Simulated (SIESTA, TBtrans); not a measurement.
## Green-function transport: 21 atomic layers of ZnSe(001), Se-terminated, between Ag(100) leads (relaxed at zero bias, lead layers held)

Which level of theory is enough for the transmission of 21 atomic layers of ZnSe(001), Se-terminated, between Ag(100) leads (relaxed at zero bias, lead layers held)? The current runs along the third cell vector; the first and last atoms are layers of the leads.

Program: SIESTA 5.4.2 and TBtrans 5.4.2. Level of theory: PBE, numerical atomic orbitals (DZP), PseudoDojo norm-conserving files converted to PSML; other levels are named step by step, in the first sound run; inputs show where later runs differ. Results are calculated unless marked as measured.

This is a report of a sequence of runs, with most program output left out.

## Step 1: Set-up

The cell holds 47 atoms: 26 Ag, 11 Se and 10 Zn. Cell: a = 4.150 Å, b = 4.150 Å, c = 56.568 Å, α = 90.0°, β = 90.0°, γ = 90.0°. Regions: left electrode layer, 8 atoms (8 Ag); scattering region, 31 atoms (10 Ag, 11 Se and 10 Zn); right electrode layer, 8 atoms (8 Ag). The structure's axis is c.

## Step 2: Relaxing the channel

Contact distances set the coupling to the leads, so they are relaxed before any transport step; the lead layers are held so that they stay copies of the electrode cell.

RELAX.fdf

```
SystemLabel RELAX
NumberOfAtoms 47
NumberOfSpecies 3
%block ChemicalSpeciesLabel
  1 47 Ag
  2 34 Se
  3 30 Zn
%endblock ChemicalSpeciesLabel
LatticeConstant 1.0 Ang
%block LatticeVectors
  4.150000 0.000000 0.000000
  0.000000 4.150000 0.000000
  0.000000 0.000000 56.567674
%endblock LatticeVectors
AtomicCoordinatesFormat Ang
%block AtomicCoordinatesAndAtomicSpecies
  0.000000 0.000000 1.037500 1
  2.075000 2.075000 1.037500 1
  2.075000 0.000000 3.112500 1
  0.000000 2.075000 3.112500 1
  0.000000 0.000000 5.187500 1
  2.075000 2.075000 5.187500 1
  2.075000 0.000000 7.262500 1
  0.000000 2.075000 7.262500 1
  0.000000 0.000000 9.337500 1
  2.075000 2.075000 9.337500 1
  2.075000 0.000000 11.412500 1
  0.000000 2.075000 11.412500 1
  0.000000 0.000000 13.186556 2
  2.075000 0.000000 14.592534 3
  2.075000 2.075000 15.998512 2
  0.000000 2.075000 17.404490 3
  0.000000 0.000000 18.810468 2
  2.075000 0.000000 20.216447 3
  2.075000 2.075000 21.622425 2
  0.000000 2.075000 23.028403 3
  0.000000 0.000000 24.434381 2
  2.075000 0.000000 25.840359 3
  2.075000 2.075000 27.246337 2
  0.000000 2.075000 28.652315 3
  0.000000 0.000000 30.058293 2
  2.075000 0.000000 31.464271 3
  2.075000 2.075000 32.870249 2
  0.000000 2.075000 34.276227 3
  0.000000 0.000000 35.682205 2
  2.075000 0.000000 37.088184 3
  2.075000 2.075000 38.494162 2
  0.000000 2.075000 39.900140 3
  0.000000 0.000000 41.306118 2
  2.075000 0.000000 43.080174 1
  0.000000 2.075000 43.080174 1
  0.000000 0.000000 45.155174 1
  2.075000 2.075000 45.155174 1
  2.075000 0.000000 47.230174 1
  0.000000 2.075000 47.230174 1
  0.000000 0.000000 49.305174 1
  2.075000 2.075000 49.305174 1
  2.075000 0.000000 51.380174 1
  0.000000 2.075000 51.380174 1
  0.000000 0.000000 53.455174 1
  2.075000 2.075000 53.455174 1
  2.075000 0.000000 55.530174 1
  0.000000 2.075000 55.530174 1
%endblock AtomicCoordinatesAndAtomicSpecies
XC.Functional GGA
XC.Authors PBE
PAO.BasisSize DZP
PAO.EnergyShift 0.01 Ry
PAO.SplitNorm 0.15
Mesh.Cutoff 200 Ry
ElectronicTemperature 1200 K
Spin non-polarized
MaxSCFIterations 100
SCF.MustConverge false
SCF.DM.Tolerance 0.001
SCF.H.Tolerance 0.01 eV
SCF.Mixer.Method Pulay
SCF.Mixer.Weight 0.1
SCF.Mixer.History 8
WriteMullikenPop 1
%block kgrid.MonkhorstPack
  3 0 0 0.0
  0 3 0 0.0
  0 0 1 0.0
%endblock kgrid.MonkhorstPack
MD.TypeOfRun Broyden
MD.Steps 14
MD.MaxForceTol 0.1 eV/Ang
MD.MaxDispl 0.15 Ang
Geometry.Must.Converge false
WriteForces true
WriteMDXmol true
%block Geometry.Constraints
  atom [1 -- 8]
  atom [40 -- 47]
%endblock Geometry.Constraints
```

The run is started by

```sh
OMP_NUM_THREADS=1 mpirun -n 4 siesta RELAX.fdf > relax.out
```

Elapsed: 6.6 min, on 4 MPI ranks of Arm Neoverse V1, shared host; peak memory 1.1 GiB.

The steps of the relaxation:

```tsv
step	energy less that of the first step (eV)
1	0.0000
2	-0.0309
3	-0.1005
4	-0.1119
```

The atoms that moved most (Å):

```tsv
atom	dx	dy	dz	length
Ag11	0.000	0.000	-0.122	0.122
Ag35	0.000	0.000	0.121	0.121
Se33	0.000	0.000	-0.069	0.069
Zn32	0.000	0.000	-0.068	0.068
Se13	0.000	0.000	0.068	0.068
Zn14	0.000	0.000	0.065	0.065
Ag9	0.000	0.000	-0.027	0.027
Ag36	0.000	0.000	0.026	0.026
```

Numbers from this step:

| Quantity | Value |
| --- | --- |
| free energy | -202789.8740 eV |
| Fermi energy | -2.298 eV |
| orbitals | 882 |
| largest force component on a free atom | 0.09377 eV/Å |
| geometry steps | 5 |

The path lists 4 of the run's 5 geometries; the energy of the last one is missing from the table. From the first geometry to the last the energy changes by -0.135 eV.

## Step 3: The electrode

This step: PBE, numerical atomic orbitals (DZP), PseudoDojo norm-conserving files converted to PSML; periodic bulk run (SIESTA 5.4.2).

System of this step: principal layer of the lead. The cell holds 8 atoms: 8 Ag. Its edges and angles: a = 4.150 Å, b = 4.150 Å, c = 8.300 Å, α = 90.0°, β = 90.0°, γ = 90.0°. The structure's axis is c.

The half-infinite leads enter through self-energies, which come from the Hamiltonian of one bulk principal layer. This run also gives the lead's Fermi level, to which the junction is matched.

ELEC.fdf

```
SystemLabel ELEC
NumberOfAtoms 8
NumberOfSpecies 3
%block ChemicalSpeciesLabel
  1 47 Ag
  2 34 Se
  3 30 Zn
%endblock ChemicalSpeciesLabel
LatticeConstant 1.0 Ang
%block LatticeVectors
  4.150000 0.000000 0.000000
  0.000000 4.150000 0.000000
  0.000000 0.000000 8.300000
%endblock LatticeVectors
AtomicCoordinatesFormat Ang
%block AtomicCoordinatesAndAtomicSpecies
  0.000000 0.000000 1.037500 1
  2.075000 2.075000 1.037500 1
  2.075000 0.000000 3.112500 1
  0.000000 2.075000 3.112500 1
  0.000000 0.000000 5.187500 1
  2.075000 2.075000 5.187500 1
  2.075000 0.000000 7.262500 1
  0.000000 2.075000 7.262500 1
%endblock AtomicCoordinatesAndAtomicSpecies
XC.Functional GGA
XC.Authors PBE
PAO.BasisSize DZP
PAO.EnergyShift 0.01 Ry
PAO.SplitNorm 0.15
Mesh.Cutoff 300 Ry
ElectronicTemperature 300 K
Spin non-polarized
MaxSCFIterations 200
SCF.MustConverge true
SCF.DM.Tolerance 0.0001
SCF.H.Tolerance 0.001 eV
SCF.Mixer.Method Pulay
SCF.Mixer.Weight 0.05
SCF.Mixer.History 10
WriteMullikenPop 1
%block kgrid.MonkhorstPack
  6 0 0 0.0
  0 6 0 0.0
  0 0 12 0.0
%endblock kgrid.MonkhorstPack
Diag.ParallelOverK true
TS.HS.Save true
TS.DE.Save true
```

The run is started by

```sh
OMP_NUM_THREADS=1 mpirun -n 4 siesta ELEC.fdf > periodic.lead.out
```

Run time: 26 s. Hardware: 4 MPI ranks; peak memory 0.83 GiB.

This step gave:

```yaml
free_energy: -33737.1020 eV
fermi_energy: -2.106 eV
orbitals: 152
largest_coupling_past_the_next_principal_layer: 0 eV
```

SIESTA lists orbital radii in bohr. The longest on the lead's atoms, 6.90 bohr, is 3.65 Å, so two such orbitals overlap up to 7.30 Å; the nearest atoms of layers two apart are 10.58 Å apart. The projectors of the pseudopotentials let the Hamiltonian reach a little farther than the overlap.

A principal layer may touch only the next one. The stored Hamiltonian has no element past the next layer.

## Step 4: Self-consistent junction, 0 V, case PBE, DZP, periodic

This step: PBE, numerical atomic orbitals (DZP), PseudoDojo norm-conserving files converted to PSML; periodic run of the junction (SIESTA 5.4.2).

System of this step: 21 atomic layers of ZnSe(001), Se-terminated, between Ag(100) leads as built, then relaxed. The cell holds 47 atoms: 26 Ag, 11 Se and 10 Zn. Cell: a = 4.150 Å, b = 4.150 Å, c = 56.568 Å, α = 90.0°, β = 90.0°, γ = 90.0°. Regions: left electrode layer, 8 atoms (8 Ag); scattering region, 31 atoms (10 Ag, 11 Se and 10 Zn); right electrode layer, 8 atoms (8 Ag). The structure's axis is c.

The junction runs as a periodic cell, and its Hamiltonian is saved for the transmission.

DEV.fdf

```
SystemLabel DEV
NumberOfAtoms 47
NumberOfSpecies 3
%block ChemicalSpeciesLabel
  1 47 Ag
  2 34 Se
  3 30 Zn
%endblock ChemicalSpeciesLabel
LatticeConstant 1.0 Ang
%block LatticeVectors
  4.150000 0.000000 0.000000
  0.000000 4.150000 0.000000
  0.000000 0.000000 56.567674
%endblock LatticeVectors
AtomicCoordinatesFormat Ang
%block AtomicCoordinatesAndAtomicSpecies
  0.000000 0.000000 1.037500 1
  2.075000 2.075000 1.037500 1
  2.075000 0.000000 3.112500 1
  0.000000 2.075000 3.112500 1
  0.000000 0.000000 5.187500 1
  2.075000 2.075000 5.187500 1
  2.075000 0.000000 7.262500 1
  0.000000 2.075000 7.262500 1
  0.000000 -0.000000 9.310821 1
  2.075000 2.075000 9.313706 1
  2.075000 -0.000000 11.290867 1
  -0.000000 2.075000 11.426875 1
  0.000000 0.000000 13.254720 2
  2.075000 0.000000 14.657506 3
  2.075000 2.075000 16.017267 2
  0.000000 2.075000 17.408554 3
  -0.000000 -0.000000 18.806987 2
  2.075000 -0.000000 20.213543 3
  2.075000 2.075000 21.617080 2
  -0.000000 2.075000 23.025498 3
  0.000000 -0.000000 24.430637 2
  2.075000 -0.000000 25.840362 3
  2.075000 2.075000 27.248518 2
  -0.000000 2.075000 28.655367 3
  0.000000 -0.000000 30.063210 2
  2.075000 0.000000 31.467346 3
  2.075000 2.075000 32.872901 2
  0.000000 2.075000 34.275297 3
  -0.000000 0.000000 35.681232 2
  2.075000 0.000000 37.080439 3
  2.075000 2.075000 38.471442 2
  -0.000000 2.075000 39.831929 3
  -0.000000 -0.000000 41.236869 2
  2.075000 0.000000 43.063258 1
  0.000000 2.075000 43.201430 1
  0.000000 -0.000000 45.180995 1
  2.075000 2.075000 45.178465 1
  2.075000 0.000000 47.240052 1
  -0.000000 2.075000 47.242526 1
  0.000000 0.000000 49.305174 1
  2.075000 2.075000 49.305174 1
  2.075000 0.000000 51.380174 1
  0.000000 2.075000 51.380174 1
  0.000000 0.000000 53.455174 1
  2.075000 2.075000 53.455174 1
  2.075000 0.000000 55.530174 1
  0.000000 2.075000 55.530174 1
%endblock AtomicCoordinatesAndAtomicSpecies
XC.Functional GGA
XC.Authors PBE
PAO.BasisSize DZP
PAO.EnergyShift 0.01 Ry
PAO.SplitNorm 0.15
Mesh.Cutoff 300 Ry
ElectronicTemperature 300 K
Spin non-polarized
MaxSCFIterations 200
SCF.MustConverge true
SCF.DM.Tolerance 0.0001
SCF.H.Tolerance 0.001 eV
SCF.Mixer.Method Pulay
SCF.Mixer.Weight 0.05
SCF.Mixer.History 10
WriteMullikenPop 1
%block kgrid.MonkhorstPack
  6 0 0 0.0
  0 6 0 0.0
  0 0 2 0.0
%endblock kgrid.MonkhorstPack
%block TS.Elecs
  Left
  Right
%endblock TS.Elecs
%block TS.Elec.Left
  HS ELEC.TSHS
  DM-init bulk
  chemical-potential Left
  semi-inf-direction -A3
  electrode-position 1
  bulk true
  Eta 0.0001 eV
  Out-of-core true
  tbt.Out-of-core false
%endblock TS.Elec.Left
%block TS.Elec.Right
  HS ELEC.TSHS
  DM-init bulk
  chemical-potential Right
  semi-inf-direction +A3
  electrode-position end -1
  bulk true
  Eta 0.0001 eV
  Out-of-core true
  tbt.Out-of-core false
%endblock TS.Elec.Right
%block TS.ChemPots
  Left
  Right
%endblock TS.ChemPots
%block TS.ChemPot.Left
  mu V/2
  contour.eq
    begin
      C-Left
      T-Left
    end
%endblock TS.ChemPot.Left
%block TS.Contour.C-Left
  part circle
  from -150.0 eV + V/2 to -10 kT + V/2
  points 40
  method g-legendre
%endblock TS.Contour.C-Left
%block TS.Contour.T-Left
  part tail
  from prev to inf
  points 10
  method g-fermi
%endblock TS.Contour.T-Left
%block TS.ChemPot.Right
  mu -V/2
  contour.eq
    begin
      C-Right
      T-Right
    end
%endblock TS.ChemPot.Right
%block TS.Contour.C-Right
  part circle
  from -150.0 eV - V/2 to -10 kT - V/2
  points 40
  method g-legendre
%endblock TS.Contour.C-Right
%block TS.Contour.T-Right
  part tail
  from prev to inf
  points 10
  method g-fermi
%endblock TS.Contour.T-Right
TS.Elecs.Neglect.Principal true
TS.Contours.Eq.Pole 2.5 eV
%block TS.Contours.nEq
  neq
%endblock TS.Contours.nEq
%block TS.Contour.nEq.neq
  part line
  from -|V|/2 - 5 kT to |V|/2 + 5 kT
  delta 0.02 eV
  method mid-rule
%endblock TS.Contour.nEq.neq
Diag.ParallelOverK true
SaveElectrostaticPotential true
DM.UseSaveDM true
SolutionMethod diagon
TS.HS.Save true
```

The run is started by

```sh
OMP_NUM_THREADS=1 mpirun -n 4 siesta DEV.fdf > periodic.scf0.out
```

It took 15 min on 4 MPI ranks; peak memory 1.6 GiB.

This step gave:

| Property | Result |
| --- | --- |
| free energy | -202791.4016 eV |
| Fermi energy | -2.291 eV |
| orbitals | 882 |
| lead step | -0.01601 eV |

This run is periodic; the leads' self-energies come in only at the next step. Counted from each run's Fermi level, the end layer's on-site energies lie 0.016 eV from those of the bulk electrode, a small step on average.

## Step 5: Transmission at zero bias, case PBE, DZP, periodic

This step: PBE, numerical atomic orbitals (DZP), PseudoDojo norm-conserving files converted to PSML; Hamiltonian of the periodic cell between leads' self-energies (TBtrans 5.4.2).

T(E) comes from the Green function of the saved Hamiltonian with both leads attached, energy by energy.

TBT.fdf

```
TS.Voltage 0 eV
TBT.HS DEV.TSHS
%block TBT.k
  8 0 0 0.0
  0 8 0 0.0
  0 0 1 0.0
%endblock TBT.k
%block TBT.Contour.line
  from -1.02 eV to 1.02 eV
  delta 0.04 eV
  method mid-rule
%endblock TBT.Contour.line
TBT.T.Bulk true
TBT.DOS.Gf true
TBT.T.Eig 3
TBT.Elecs.Eta 0.0001 eV
%include DEV.fdf
```

The run is started by

```sh
OMP_NUM_THREADS=1 mpirun -n 4 tbtrans TBT.fdf > periodic.tbt0.out
```

The job ended after 2.9 min (4 MPI ranks; peak memory 0.24 GiB).

Numbers from this step:

| Item | Value |
| --- | --- |
| transmission at the Fermi level | 4.49e-4 |
| open channels of the lead | 1.828 |
| conductance | 4.69e-4 G₀ |
| conductance per area | 2.11e11 S/m² |
| thermopower | -33.94 μV/K |

One spin. Transmission against energy, zero at the Fermi level:

energy (eV), transmission and a bar:
```
   -1.000     0.0064 ##########
   -0.960     0.0053 ########
   -0.880     0.0015 ##
   -0.840     0.0011 #
   -0.800     0.0009 #
   -0.720     0.0006 #
   -0.680     0.0005 
   -0.640     0.0004 
   -0.560     0.0003 
   -0.520     0.0003 
   -0.440     0.0002 
   -0.400     0.0002 
   -0.360     0.0002 
   -0.280     0.0002 
   -0.240     0.0002 
   -0.200     0.0003 
   -0.120     0.0003 
   -0.080     0.0003 
   -0.040     0.0004 
    0.000     0.0004 
    0.040     0.0005 
    0.080     0.0007 #
    0.120     0.0008 #
    0.200     0.0015 ##
    0.240     0.0022 ###
    0.280     0.0033 #####
    0.360     0.0082 ############
    0.400     0.0123 ###################
    0.440     0.0154 ########################
    0.520     0.0127 ###################
    0.560     0.0104 ################
    0.640     0.0080 ############
    0.680     0.0075 ###########
    0.720     0.0075 ###########
    0.800     0.0085 #############
    0.840     0.0097 ###############
    0.880     0.0113 #################
    0.960     0.0158 ########################
    1.000     0.0194 ##############################
```

At the mean Fermi level; k in fractions of b1, b2. Transmission by k:

```tsv
k1	k2	weight	t
-0.375	0	0.03125	1.40e-6
-0.25	0	0.03125	1.01e-6
-0.125	0	0.03125	4.17e-7
0	0	0.01562	0.02875
0.5	0	0.01562	1.80e-6
-0.375	0.125	0.03125	3.20e-9
-0.25	0.125	0.03125	7.20e-9
-0.125	0.125	0.03125	1.76e-8
0	0.125	0.03125	4.17e-7
0.125	0.125	0.03125	1.76e-8
0.25	0.125	0.03125	7.20e-9
0.375	0.125	0.03125	3.20e-9
0.5	0.125	0.03125	1.76e-9
-0.375	0.25	0.03125	1.05e-11
-0.25	0.25	0.03125	5.18e-13
-0.125	0.25	0.03125	7.14e-9
0	0.25	0.03125	9.92e-7
0.125	0.25	0.03125	7.14e-9
0.25	0.25	0.03125	5.18e-13
0.375	0.25	0.03125	1.05e-11
0.5	0.25	0.03125	1.79e-11
-0.375	0.375	0.03125	1.48e-10
-0.25	0.375	0.03125	1.06e-11
-0.125	0.375	0.03125	3.25e-9
0	0.375	0.03125	1.41e-6
0.125	0.375	0.03125	3.25e-9
0.25	0.375	0.03125	1.06e-11
0.375	0.375	0.03125	1.48e-10
0.5	0.375	0.03125	1.68e-10
-0.375	0.5	0.03125	1.69e-10
-0.25	0.5	0.03125	1.76e-11
-0.125	0.5	0.03125	1.74e-9
0	0.5	0.01562	1.78e-6
0.5	0.5	0.01562	4.05e-10
```

Mulliken DOS an atom, one spin over height of the atomic layer and energy from the Fermi level.

log10 of the mean of each cell in states/eV. Values, 12 rows by 16 columns:
```
-0.3 -0.8 -1.5 -1.9 -2.2 -2.4 -2.4 -2.4 -2.4 -2.4 -2.3 -2.1 -1.8 -1.3 -1.0 -1.0
-0.9 -1.2 -1.7 -2.2 -2.5 -2.8 -2.9 -3.0 -2.9 -2.8 -2.7 -2.3 -1.8 -1.4 -1.0 -0.8
-1.0 -1.2 -1.7 -2.2 -2.6 -2.8 -2.8 -2.9 -2.8 -2.8 -2.7 -2.4 -1.9 -1.4 -1.0 -0.9
-1.0 -1.2 -1.7 -2.2 -2.4 -2.5 -2.6 -2.6 -2.5 -2.5 -2.5 -2.3 -1.8 -1.3 -1.0 -0.9
-1.0 -1.1 -1.7 -2.3 -2.6 -2.9 -3.0 -3.1 -3.0 -2.9 -2.8 -2.4 -1.9 -1.3 -1.0 -0.9
-0.9 -1.1 -1.7 -2.3 -2.7 -3.2 -3.4 -3.5 -3.4 -3.3 -3.0 -2.5 -1.9 -1.3 -1.0 -0.9
-0.9 -1.1 -1.7 -2.3 -2.8 -3.2 -3.6 -3.7 -3.6 -3.4 -3.1 -2.5 -1.8 -1.3 -1.0 -0.9
-0.9 -1.1 -1.7 -2.3 -2.7 -3.2 -3.6 -3.7 -3.7 -3.4 -3.1 -2.4 -1.8 -1.3 -1.0 -0.8
-0.9 -1.1 -1.7 -2.2 -2.7 -3.1 -3.5 -3.7 -3.6 -3.4 -3.0 -2.4 -1.8 -1.3 -1.0 -0.9
-1.0 -1.0 -1.6 -2.2 -2.6 -3.0 -3.4 -3.5 -3.5 -3.2 -2.9 -2.3 -1.7 -1.2 -1.0 -0.9
-0.9 -0.6 -1.4 -2.0 -2.3 -2.7 -3.1 -3.2 -3.2 -2.9 -2.6 -2.0 -1.5 -0.7 -0.8 -1.0
-0.9 -0.5 -1.1 -1.4 -1.6 -1.7 -2.0 -2.1 -2.1 -2.0 -1.7 -1.4 -1.1 -0.6 -0.7 -1.0
```
Columns: height of the atomic layer (Å) from 9.31 to 47.2 (not evenly spaced); rows upwards: energy from the Fermi level (eV) from -1 to 1.

One spin. Table of open channels of the lead by energy, zero at the Fermi level:

```tsv
energy (eV)	open channels of the lead
-1.000	1.52
-0.960	1.58
-0.880	1.58
-0.840	1.58
-0.800	1.58
-0.720	1.58
-0.680	1.58
-0.640	1.58
-0.560	1.76
-0.520	1.76
-0.440	1.76
-0.400	1.76
-0.360	1.89
-0.280	1.83
-0.240	1.83
-0.200	1.83
-0.120	1.83
-0.080	1.83
-0.040	1.83
0.000	1.83
0.040	1.83
0.080	1.83
0.120	1.83
0.200	1.83
0.240	1.95
0.280	1.95
0.360	1.95
0.400	1.95
0.440	1.95
0.520	1.95
0.560	1.83
0.640	1.83
0.680	1.83
0.720	1.83
0.800	2.01
0.840	2.01
0.880	2.01
0.960	1.77
1.000	1.77
```

One spin; device region. The density of states, device by energy, zero at the Fermi level; read off at these points:

```tsv
energy (eV)	density of states, device (states/eV)
-1.000	2.91
-0.960	4.11
-0.880	2.38
-0.840	2.20
-0.800	3.16
-0.720	1.46
-0.680	1.33
-0.640	1.27
-0.560	1.63
-0.520	1.56
-0.440	1.47
-0.400	1.44
-0.360	1.61
-0.280	1.51
-0.240	1.50
-0.200	1.49
-0.120	1.45
-0.080	1.43
-0.040	1.41
0.000	1.50
0.040	1.38
0.080	1.36
0.120	1.35
0.200	1.32
0.240	1.37
0.280	1.39
0.360	1.41
0.400	1.41
0.440	1.41
0.520	1.34
0.560	1.29
0.640	1.29
0.680	1.30
0.720	1.33
0.800	1.62
0.840	1.58
0.880	1.44
0.920	7.55
0.960	1.27
1.000	1.33
```

The eigenchannel transmission, channel 1 by energy, zero at the Fermi level:

energy (eV), eigenchannel transmission, channel 1 and a bar:
```
   -1.000     0.0064 ##########
   -0.960     0.0053 ########
   -0.880     0.0015 ##
   -0.840     0.0011 #
   -0.800     0.0009 #
   -0.720     0.0006 #
   -0.680     0.0005 
   -0.640     0.0004 
   -0.560     0.0003 
   -0.520     0.0003 
   -0.440     0.0002 
   -0.400     0.0002 
   -0.360     0.0002 
   -0.280     0.0002 
   -0.240     0.0002 
   -0.200     0.0003 
   -0.120     0.0003 
   -0.080     0.0003 
   -0.040     0.0004 
    0.000     0.0004 
    0.040     0.0005 
    0.080     0.0007 #
    0.120     0.0008 #
    0.200     0.0015 ##
    0.240     0.0022 ###
    0.280     0.0033 #####
    0.360     0.0082 ############
    0.400     0.0123 ###################
    0.440     0.0154 ########################
    0.520     0.0127 ###################
    0.560     0.0104 ################
    0.640     0.0080 ############
    0.680     0.0075 ###########
    0.720     0.0075 ###########
    0.800     0.0085 #############
    0.840     0.0097 ###############
    0.880     0.0113 #################
    0.960     0.0158 ########################
    1.000     0.0194 ##############################
```

The conductance is 4.7e-4 G0. At the Fermi level one eigenchannel carries it, with T = 4.5e-4 (means over the transverse mesh). The thermopower is negative, since T(E) rises through the Fermi level. A single transverse k-point gives 100 % of T at the Fermi level, so the value hangs on the mesh. By hand: With G0 = 2e²/h = 77.48 µS, G = 4.7e-4 × 77.48 µS = 0.0363 µS, a resistance of 27.5 MΩ a cell. Mott's formula S = −(π²k²T/3e) d ln T/dE has the factor 7.33 µV/K × eV at 300 K; T(−0.05 eV) = 3.72e-4 and T(+0.05 eV) = 5.71e-4 give a slope of 4.28 per eV and S ≈ -31.4 µV/K, against -33.9 from the full integral. Per area that is a resistance of 4.74 Ω µm². The largest transmission lies at normal incidence, 0.029.

(Part 1 of 2 ends here.)

[Logs are printed without paths, hosts, clocks, repeated set-up lines and the standing remarks that a program may print on its own settings, such as how far it seeks lower states.]

[Hosts, paths, dates, database ids (printed as entryN), source tags and the programs' standing remarks are cut or masked in the printed files.]
